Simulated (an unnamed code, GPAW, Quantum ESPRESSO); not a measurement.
# KMgF3: valence-band photoemission, part 2 of 8

What would valence photoemission of KMgF3 look like, and what sets its shape?

unnamed code, Quantum ESPRESSO 7.5 and GPAW 26.7.0; DFT, LDA, plane-wave PAW, default files, scalar-relativistic (the session's first sound run).

So far. Step 2 (Self-consistent run, DOS and bands): At this lattice the functional leaves a pressure of -4.5 GPa, which narrows the bands against the functional's own equilibrium.

## Step 3: Another volume

A changed volume shows how band widths and levels follow the bond length.

The cell differs from the one that the last finished run ended in (a 3.986 → 4.089 Å, b 3.986 → 4.089 Å, c 3.986 → 4.089 Å).

Input file input.yaml:

```yaml
crystal:
  lattice:
    - [4.0894758755, 0.0, 0.0]
    - [0.0, 4.0894758755, 0.0]
    - [0.0, 0.0, 4.0894758755]
  atoms:
    - { symbol: K, position: [0.5, 0.5, 0.5] }
    - { symbol: Mg, position: [0.0, 0.0, 0.0] }
    - { symbol: F, position: [0.0, 0.0, 0.5] }
    - { symbol: F, position: [0.0, 0.5, 0.0] }
    - { symbol: F, position: [0.5, 0.0, 0.0] }
kpoints:
  mp_grid: { grid: [6, 6, 6] }
  band_path:
    path:
      - [[0.0, 0.0, 0.0], [0.0, 0.5, 0.0], [0.5, 0.5, 0.0], [0.0, 0.0, 0.0], [0.5, 0.5, 0.5], [0.0, 0.5, 0.0]]
      - [[0.5, 0.5, 0.5], [0.5, 0.5, 0.0]]
    npoints: 15
scf:
  occupations: { method: fermi_dirac, width: 0.02 }
  n_extra_bands: 14
hamiltonian:
  xc: lda
  pseudopotentials: { kind: paw }
output:
  forces: true
  stress: true
  dos:
    projected: true
    de: 0.05
    e_range: [-30, 12]
    nscf_kmesh: { grid: [10, 10, 10] }
  fatbands: true
```

Run with:

```sh
$ dft run input.yaml --threads 2 --pin off --max-ram 6144MiB --backend cpu --events-out ev --progress --plain --runs-dir out
```

Numbers of over 12 decimals in the logs are rounded to 6 here.

What it wrote:

```text
[...]
Crystal: 5 atoms, lattice volume = 68.392 Å³
Basis set: ecut = 420 eV, 1357 PW (Γ)
Bands: 34, of which v1, the nominal top of the filled ones, is band 20 counted from 1 (19 counted from 0)
Symmetry: 48 space group operations
[...]
k-points: 20 of 216
[...]
SCF iter   1: F=—  HF=-5787.433234 eV  |F-HF|=—  |Δ(HF+E_count)|=         —  Δρ=1.90e-2  dr2=1.75e-1  ethr=1.77e-3  ⟨swp⟩=6.0  Hψ=3355  notcnv=0  defer=36
[...]
SCF iter   7: F=-5787.375468 eV  HF=-5787.375468 eV  |F-HF|=3.49e-10  |Δ(HF+E_count)|=   4.71e-9  Δρ=2.03e-6  dr2=2.14e-9  ethr=1.22e-10  ⟨swp⟩=2.1  Hψ=1906  notcnv=0
SCF 1 converged in 7 iterations: F = -5787.375468 eV  dr2 = 2.14e-9
[...]
NSCF: frozen V_eff on 92 k-points
[...]
SCF converged after 7 iterations
Free energy (F): -5787.375468 eV
[...]
Internal energy: -5787.375468 eV  (E = F + TS)
E sigma→0 (E₀):  -5787.375468 eV
Fermi energy:    4.965494 eV
[...]
--- Stress (GPa, compression-positive) ---
       -8.637872       0.000000       0.000000
        0.000000      -8.637872       0.000000
       -0.000000       0.000000      -8.637872
  P = ⅓ Tr σ = -8.6379 GPa (-86.379 kbar)
--- Band table (eV; the first three rows and the last of 20) ---
  k-point 0: bands = [... 16 lower, 1.1569, 1.4016, 1.4016, 1.4016, 8.1558, 11.4257, 11.4257, 13.5554, ... 10 higher]
  k-point 1: bands = [... 16 lower, 1.1051, 1.1569, 1.3549, 1.3549, 8.6199, 11.6545, 11.6646, 13.6620, ... 10 higher]
  k-point 2: bands = [... 16 lower, 0.9907, 0.9907, 1.2686, 1.2686, 9.7599, 11.8766, 12.1400, 13.8739, ... 10 higher]
  k-point 19: bands = [... 16 lower, 0.6543, 1.7251, 1.7251, 1.7251, 11.6188, 11.6188, 11.6188, 14.6718, ... 10 higher]
```

The job ended after 7 s (2 threads of Arm Neoverse V1, shared host; peak memory 0.35 GiB).

This step gave:

| Item | Value |
| --- | --- |
| free energy | -5787.3755 eV |
| Fermi energy | 4.965 eV |
| pressure | -8.638 GPa |
| gap on the k-mesh | 6.431 eV |
| gap on the path | 6.431 eV |
| least direct gap on the path | 6.754 eV |

Electronic bands along the path, in eV, zero at the valence-band maximum; v1 is the highest filled band, c1 the lowest empty one:

```csv
point,v4,v3,v2,v1
Γ,-0.57,-0.32,-0.32,-0.32
0.47 of the way,-0.66,-0.66,-0.41,-0.41
X,-0.80,-0.79,-0.50,-0.50
0.47 of the way,-0.86,-0.67,-0.60,-0.28
M,-0.95,-0.85,-0.85,-0.02
0.47 of the way,-0.78,-0.58,-0.58,-0.28
Γ,-0.57,-0.32,-0.32,-0.32
0.47 of the way,-1.08,-0.34,-0.34,-0.32
R,-1.07,0.00,0.00,0.00
0.47 of the way,-1.07,-0.32,-0.32,-0.17
X,-0.80,-0.79,-0.50,-0.50
jump to R,-1.07,0.00,0.00,0.00
0.47 of the way,-1.07,-0.26,-0.26,-0.01
M,-0.95,-0.85,-0.85,-0.02
```

Of the projections kept (K s, K p, Mg s, F p, not projected), the largest for each band there; the rest of the weight can lie on other orbitals:

```csv
point,v4,v3,v2,v1
Γ,F p 1.00,F p 0.99,F p 0.99,F p 0.99
X,F p 0.98,F p 0.98,F p 0.99,F p 0.99
M,F p 0.98,F p 0.97,F p 0.97,F p 1.00
Γ,F p 1.00,F p 0.99,F p 0.99,F p 0.99
R,F p 0.99,F p 1.00,F p 1.00,F p 1.00
X,F p 0.98,F p 0.98,F p 0.99,F p 0.99
```

The electronic bands as a text plot (rows in eV, shown from -8.0 to 0.0 only):

```
   -0.2 |*          **********   ***    **************    *******
   -0.5 |************      **************           ******    **
   -0.8 |   *********************   ****            ******      *
   -1.2 |     **     *****   *        ************** ***  *******
   -1.5 |       *****     ***           ***********************
   -1.8 |        ** **********         **         *******   *****
   -2.2 |***********       ************                ***
   -2.5 |         **        *****   ***                **
   -2.8 |           ********           **            **         *
   -3.2 |                                *          *         **
   -3.5 |                                 ****   ***       ***
   -3.8 |                                     ***         *
   -4.2 |
   -4.5 |
   -4.8 |
   -5.2 |
   -5.5 |
   -5.8 |
   -6.2 |
   -6.5 |
   -6.8 |
   -7.2 |
   -7.5 |
   -7.8 |
         Γ      X      M          Γ            R        X|R     M
```

The two runs compared:

```csv
quantity,this run,base run,difference
gap on the path (eV),6.4307,6.9831,-0.552
least direct gap on the path (eV),6.7543,7.3088,-0.554
gap on the k-mesh (eV),6.4307,6.9831,-0.552
```

One result that differs is the gap on the k-mesh, 6.43 eV against 6.98 eV.

At this level the gap is 6.43 eV on the path.

## Step 4: The same cell in Quantum ESPRESSO

This step: DFT, LDA, plane waves, ultrasoft GBRV pseudopotentials, scalar-relativistic (Quantum ESPRESSO 7.5).

The main run's cell is run in Quantum ESPRESSO, with other potentials, to see which digits hang on the program.

Input file scf.in:

```
&control
  calculation = 'scf'
  prefix = 'pes'
  outdir = './tmp'
  pseudo_dir = './pp'
  tprnfor = .true.
  tstress = .true.
/
&system
  ibrav = 0
  nat = 5
  ntyp = 3
  ecutwfc = 40.0
  ecutrho = 200.0
  occupations = 'smearing'
  nbnd = 34
  smearing = 'fd'
  degauss = 0.00147
/
&electrons
  conv_thr = 5e-09
  mixing_beta = 0.5
  electron_maxstep = 120
/
ATOMIC_SPECIES
K 39.0983 k_lda_v1.4.uspp.F.UPF
Mg 24.3050 mg_lda_v1.4.uspp.F.UPF
F 18.9984 f_lda_v1.4.uspp.F.UPF
CELL_PARAMETERS angstrom
 3.985900000 0.000000000 0.000000000
 0.000000000 3.985900000 0.000000000
 0.000000000 0.000000000 3.985900000
ATOMIC_POSITIONS crystal
K 0.500000000 0.500000000 0.500000000
Mg 0.000000000 0.000000000 0.000000000
F 0.000000000 0.000000000 0.500000000
F 0.000000000 0.500000000 0.000000000
F 0.500000000 0.000000000 0.000000000
K_POINTS automatic
6 6 6 0 0 0
```

Run with:

```sh
$ OMP_NUM_THREADS=1 mpirun -n 2 pw.x -nk 2 -in scf.in > scf.out
```

What it wrote:

```text
Program PWSCF v.7.5 starts

     This program is part of the open-source Quantum ESPRESSO suite
     for quantum simulation of materials; please cite
         "P. Giannozzi et al., J. Phys.:Condens. Matter 21 395502 (2009);
         "P. Giannozzi et al., J. Phys.:Condens. Matter 29 465901 (2017);
         "P. Giannozzi et al., J. Chem. Phys. 152 154105 (2020);
          URL
     in publications or presentations arising from this work. More details at

     Parallel version (MPI & OpenMP), running on       2 processor cores
     Number of MPI processes:                 2
     Threads/MPI process:                     1

     MPI processes distributed on     1 nodes
     76243 MiB available memory on the printing compute node when the environment starts

     Current dimensions of program PWSCF are:
     Max number of different atomic species (ntypx) = 10
     Max number of k-points (npk) =  40000
     Max angular momentum in pseudopotentials (lmaxx) =  4
     Message from routine setup:
     using ibrav=0 with symmetry is DISCOURAGED, use correct ibrav instead

     K-points division:     npool     =       2
     Subspace diagonalization in iterative solution of the eigenvalue problem:
     a serial algorithm will be used

     G-vector sticks info
     --------------------
     sticks:   dense  smooth     PW     G-vecs:    dense   smooth      PW
     Sum         885     725    221                20341    14531    2517

     Using Slab Decomposition

     bravais-lattice index     =            0
     lattice parameter (alat)  =       7.5323  a.u.
     unit-cell volume          =     427.3422 (a.u.)^3
     number of atoms/cell      =            5
     number of atomic types    =            3
     number of electrons       =        40.00
     number of Kohn-Sham states=           34
     kinetic-energy cutoff     =      40.0000  Ry
     charge density cutoff     =     200.0000  Ry
     scf convergence threshold =      5.0E-09
     mixing beta               =       0.5000
     number of iterations used =            8  plain     mixing
     Exchange-correlation=  SLA  PZ   NOGX NOGC
                           (   1   1   0   0   0   0   0)

     celldm(1)=   7.532259  celldm(2)=   0.000000  celldm(3)=   0.000000
     celldm(4)=   0.000000  celldm(5)=   0.000000  celldm(6)=   0.000000

     crystal axes: (cart. coord. in units of alat)
               a(1) = (   1.000000   0.000000   0.000000 )
               a(2) = (   0.000000   1.000000   0.000000 )
               a(3) = (   0.000000   0.000000   1.000000 )

     reciprocal axes: (cart. coord. in units 2 pi/alat)
               b(1) = (  1.000000  0.000000  0.000000 )
               b(2) = (  0.000000  1.000000  0.000000 )
               b(3) = (  0.000000  0.000000  1.000000 )

     PseudoPot. # 1 for K  read from file:
     ./pp/k_lda_v1.4.uspp.F.UPF
     Pseudo is Ultrasoft + core correction, Zval =  9.0
     Generated by new atomic code, or converted to UPF format
     Using radial grid of  841 points,  6 beta functions with:
                l(1) =   0
                l(2) =   0
                l(3) =   1
                l(4) =   1
                l(5) =   2
                l(6) =   2
     Q(r) pseudized with  6 coefficients,  rinner =    1.500   1.500   1.500
                                                       1.500   1.500

     PseudoPot. # 2 for Mg read from file:
     ./pp/mg_lda_v1.4.uspp.F.UPF
     Pseudo is Ultrasoft, Zval = 10.0
     Generated by new atomic code, or converted to UPF format
     Using radial grid of  821 points,  7 beta functions with:
                l(1) =   0
                l(2) =   0
                l(3) =   0
                l(4) =   1
                l(5) =   1
                l(6) =   2
                l(7) =   2
     Q(r) pseudized with  8 coefficients,  rinner =    1.200   1.200   1.200
                                                       1.200   1.200

     PseudoPot. # 3 for F  read from file:
     ./pp/f_lda_v1.4.uspp.F.UPF
     Pseudo is Ultrasoft, Zval =  7.0
     Generated by new atomic code, or converted to UPF format
     Using radial grid of  799 points,  4 beta functions with:
                l(1) =   0
                l(2) =   0
                l(3) =   1
                l(4) =   1
     Q(r) pseudized with  8 coefficients,  rinner =    0.950   0.950   0.950

     atomic species   valence    mass     pseudopotential
     K                 9.00    39.09830     K ( 1.00)
     Mg               10.00    24.30500     Mg( 1.00)
     F                 7.00    18.99840     F ( 1.00)

     48 Sym. Ops., with inversion, found

   Cartesian axes

     site n.     atom                  positions (alat units)
         1        K      tau(   1) = (   0.5000000   0.5000000   0.5000000  )
         2        Mg     tau(   2) = (   0.0000000   0.0000000   0.0000000  )
         3        F      tau(   3) = (   0.0000000   0.0000000   0.5000000  )
         4        F      tau(   4) = (   0.0000000   0.5000000   0.0000000  )
         5        F      tau(   5) = (   0.5000000   0.0000000   0.0000000  )

     number of k points=    20  Fermi-Dirac smearing, width (Ry)=  0.0015
                       cart. coord. in units 2pi/alat
        k(    1) = (   0.0000000   0.0000000   0.0000000), wk =   0.0092593
        k(    2) = (   0.0000000   0.0000000   0.1666667), wk =   0.0555556
        k(    3) = (   0.0000000   0.0000000   0.3333333), wk =   0.0555556
        k(    4) = (   0.0000000   0.0000000  -0.5000000), wk =   0.0277778
        k(    5) = (   0.0000000   0.1666667   0.1666667), wk =   0.1111111
        k(    6) = (   0.0000000   0.1666667   0.3333333), wk =   0.2222222
        k(    7) = (   0.0000000   0.1666667  -0.5000000), wk =   0.1111111
        k(    8) = (   0.0000000   0.3333333   0.3333333), wk =   0.1111111
        k(    9) = (   0.0000000   0.3333333  -0.5000000), wk =   0.1111111
        k(   10) = (   0.0000000  -0.5000000  -0.5000000), wk =   0.0277778
        k(   11) = (   0.1666667   0.1666667   0.1666667), wk =   0.0740741
        k(   12) = (   0.1666667   0.1666667   0.3333333), wk =   0.2222222
        k(   13) = (   0.1666667   0.1666667  -0.5000000), wk =   0.1111111
        k(   14) = (   0.1666667   0.3333333   0.3333333), wk =   0.2222222
        k(   15) = (   0.1666667   0.3333333  -0.5000000), wk =   0.2222222
        k(   16) = (   0.1666667  -0.5000000  -0.5000000), wk =   0.0555556
        k(   17) = (   0.3333333   0.3333333   0.3333333), wk =   0.0740741
        k(   18) = (   0.3333333   0.3333333  -0.5000000), wk =   0.1111111
[...]
total energy              =    -328.39574877 Ry
     estimated scf accuracy    <       0.27053878 Ry

     iteration #  2     ecut=    40.00 Ry     beta= 0.50
     Davidson diagonalization with overlap
     ethr =  6.76E-04,  avg # of iterations =  2.4

     total energy              =    -328.44780859 Ry
     estimated scf accuracy    <       0.04445991 Ry

     iteration #  3     ecut=    40.00 Ry     beta= 0.50
     Davidson diagonalization with overlap
     ethr =  1.11E-04,  avg # of iterations =  3.0

     total energy              =    -328.45344817 Ry
     estimated scf accuracy    <       0.00460478 Ry

     iteration #  4     ecut=    40.00 Ry     beta= 0.50
     Davidson diagonalization with overlap
     ethr =  1.15E-05,  avg # of iterations =  3.2

     total energy              =    -328.45381717 Ry
     estimated scf accuracy    <       0.00029058 Ry

     iteration #  5     ecut=    40.00 Ry     beta= 0.50
     Davidson diagonalization with overlap
     ethr =  7.26E-07,  avg # of iterations =  3.8

     total energy              =    -328.45383965 Ry
     estimated scf accuracy    <       0.00000321 Ry

     iteration #  6     ecut=    40.00 Ry     beta= 0.50
     Davidson diagonalization with overlap
     ethr =  8.01E-09,  avg # of iterations =  3.6

     total energy              =    -328.45384144 Ry
     estimated scf accuracy    <       0.00000036 Ry

     iteration #  7     ecut=    40.00 Ry     beta= 0.50
     Davidson diagonalization with overlap
     ethr =  9.09E-10,  avg # of iterations =  2.2

     total energy              =    -328.45384150 Ry
     estimated scf accuracy    <          6.4E-09 Ry

     iteration #  8     ecut=    40.00 Ry     beta= 0.50
     Davidson diagonalization with overlap
     ethr =  1.60E-11,  avg # of iterations =  4.0

     End of self-consistent calculation

          k = 0.0000 0.0000 0.0000 (  1839 PWs)   bands (ev):

   -67.5326 -34.9866 -34.9866 -34.9866 -22.8556 -17.3864 -16.6957 -16.6957
    -6.5499  -6.5499  -6.5499  -0.1064  -0.1064  -0.1064   1.7126   1.7126
     1.7126   2.0311   2.0311   2.0311   9.3126  12.1572  12.1572  14.3883
    14.3883  14.3883  15.9505  18.8547  18.8547  18.8547  21.2257  21.2257
    21.2257  23.8774

          k = 0.0000 0.0000 0.1667 (  1831 PWs)   bands (ev):

   -67.5326 -34.9885 -34.9866 -34.9866 -22.8476 -17.3539 -16.7313 -16.6933
    -6.5447  -6.5341  -6.5341  -0.0879  -0.0762  -0.0762   1.6442   1.6538
     1.6538   1.7590   1.9756   1.9756   9.8028  12.4108  12.4488  14.5240
    14.5367  14.5367  15.9578  18.7334  18.8308  18.8308  20.6619  21.1904
    21.1904  23.0871

          k = 0.0000 0.0000 0.3333 (  1839 PWs)   bands (ev):

   -67.5325 -34.9922 -34.9865 -34.9865 -22.8316 -17.2772 -16.8140 -16.6885
    -6.5339  -6.5028  -6.5028  -0.0120  -0.0120   0.0098   1.1964   1.5122
     1.5323   1.5323   1.8666   1.8666  10.9898  12.8956  12.9476  14.8375
    14.8375  14.8431  15.9788  18.3629  18.7754  18.7754  19.6571  21.1331
    21.1331  21.8919

          k = 0.0000 0.0000-0.5000 (  1840 PWs)   bands (ev):

   -67.5325 -34.9941 -34.9864 -34.9864 -22.8235 -17.2280 -16.8661 -16.6861
    -6.5285  -6.4869  -6.4869   0.0225   0.0225   0.1338   0.8564   1.4486
     1.4700   1.4700   1.8123   1.8123  12.1454  12.4820  13.2351  14.9909
    14.9909  15.0388  16.5924  17.3986  18.7432  18.7432  19.1738  21.1104
    21.1104  21.9613

          k = 0.0000 0.1667 0.1667 (  1843 PWs)   bands (ev):

[...]
21.5659  22.8061

          k = 0.0000 0.1667 0.3333 (  1835 PWs)   bands (ev):

[...]
21.6704  21.9451

          k = 0.0000 0.1667-0.5000 (  1824 PWs)   bands (ev):

[...]
21.6158  22.2823

          k = 0.0000 0.3333 0.3333 (  1817 PWs)   bands (ev):

[...]
20.7684  22.3319

          k = 0.0000 0.3333-0.5000 (  1828 PWs)   bands (ev):

[...]
20.6909  22.4224

          k = 0.0000-0.5000-0.5000 (  1772 PWs)   bands (ev):

[...]
20.7974  22.7762

          k = 0.1667 0.1667 0.1667 (  1845 PWs)   bands (ev):

[...]
21.3116  22.8880

          k = 0.1667 0.1667 0.3333 (  1822 PWs)   bands (ev):

[...]
21.6636  22.1159

          k = 0.1667 0.1667-0.5000 (  1810 PWs)   bands (ev):

[...]
21.6274  22.5677

          k = 0.1667 0.3333 0.3333 (  1824 PWs)   bands (ev):

[...]
20.8093  22.3735

          k = 0.1667 0.3333-0.5000 (  1828 PWs)   bands (ev):

[...]
20.9540  22.4328

          k = 0.1667-0.5000-0.5000 (  1816 PWs)   bands (ev):

[...]
20.0570  22.8582

          k = 0.3333 0.3333 0.3333 (  1830 PWs)   bands (ev):

[...]
20.1674  22.9089

          k = 0.3333 0.3333-0.5000 (  1822 PWs)   bands (ev):

[...]
20.2985  23.1963

          k = 0.3333-0.5000-0.5000 (  1820 PWs)   bands (ev):

   -67.5324 -34.9937 -34.9937 -34.9918 -22.7898 -16.8865 -16.8724 -16.8724
    -6.7253  -6.7253  -6.6799  -1.4767   0.5260   0.7323   0.7323   1.0726
     1.2202   2.2008   2.2008   2.3487  12.6751  12.8591  12.8591  15.0564
    16.1505  16.3846  16.7236  16.7236  17.2366  18.4702  19.2668  19.6463
    19.6463  23.9108

          k =-0.5000-0.5000-0.5000 (  1856 PWs)   bands (ev):

   -67.5323 -34.9936 -34.9936 -34.9936 -22.7860 -16.8667 -16.8667 -16.8667
    -6.7577  -6.7577  -6.7577  -1.6345   0.6531   0.6531   0.6531   1.2224
     1.2224   2.3539   2.3539   2.3539  12.5481  12.5481  12.5481  15.9269
    16.3274  16.3274  17.0724  17.0724  17.0724  17.1786  19.4792  19.4792
    19.4792  26.0253

     the Fermi energy is     8.6082 ev

!    total energy              =    -328.45384151 Ry
     estimated scf accuracy    <          2.4E-10 Ry
     smearing contrib. (-TS)   =      -0.00000000 Ry
     internal energy E=F+TS    =    -328.45384151 Ry

     The total energy is F=E-TS. E is the sum of the following terms:
     one-electron contribution =    -182.18459810 Ry
     hartree contribution      =     106.92467932 Ry
     xc contribution           =     -53.15725203 Ry
     ewald contribution        =    -200.03667070 Ry

     convergence has been achieved in   8 iterations

     Forces acting on atoms (cartesian axes, Ry/au):

     atom    1 type  1   force =     0.00000000    0.00000000    0.00000000
     atom    2 type  2   force =     0.00000000    0.00000000    0.00000000
     atom    3 type  3   force =     0.00000000    0.00000000    0.00000000
     atom    4 type  3   force =     0.00000000    0.00000000    0.00000000
     atom    5 type  3   force =     0.00000000    0.00000000    0.00000000

     Total force =     0.000000     Total SCF correction =     0.000000

     Computing stress (Cartesian axis) and pressure

          total   stress  (Ry/bohr**3)                   (kbar)     P=      -53.88
  -0.00036627   0.00000000   0.00000000          -53.88        0.00        0.00
   0.00000000  -0.00036627   0.00000000            0.00      -53.88        0.00
   0.00000000   0.00000000  -0.00036627            0.00        0.00      -53.88

     XML data file, charge density, pseudopotentials, collected wavefunctions

     Called by init_run:

     Called by electrons:

     Called by c_bands:

     Called by *egterg:

     Called by h_psi:

     General routines

     Parallel routines

=------------------------------------------------------------------------------=
   JOB DONE.
=------------------------------------------------------------------------------=
```

This step gave:

```yaml
free_energy: -4468.8422 eV
fermi_energy: 8.608 eV
pressure: -5.388 GPa
gap_on_the_k_mesh: 6.959 eV
```

At this level the gap is 6.96 eV on the k-mesh of the self-consistent run, which can miss the band edges.

[end of part 2 of 8]

[Logs are printed without paths, hosts, clocks, repeated set-up lines and the standing remarks that a program may print on its own settings, such as how far it seeks lower states.]

[Hosts, paths, dates, database ids (printed as entryN), source tags and the programs' standing remarks are cut or masked in the printed files.]

[Maps of the electrostatic potential energy from the unnamed code leave out the sawtooth potential of an applied field or a dipole correction, so their vacuum need not be flat; work functions include it.]

[Peak lists hold at most the 14 tallest peaks of each spectrum; further lines can be left out.]
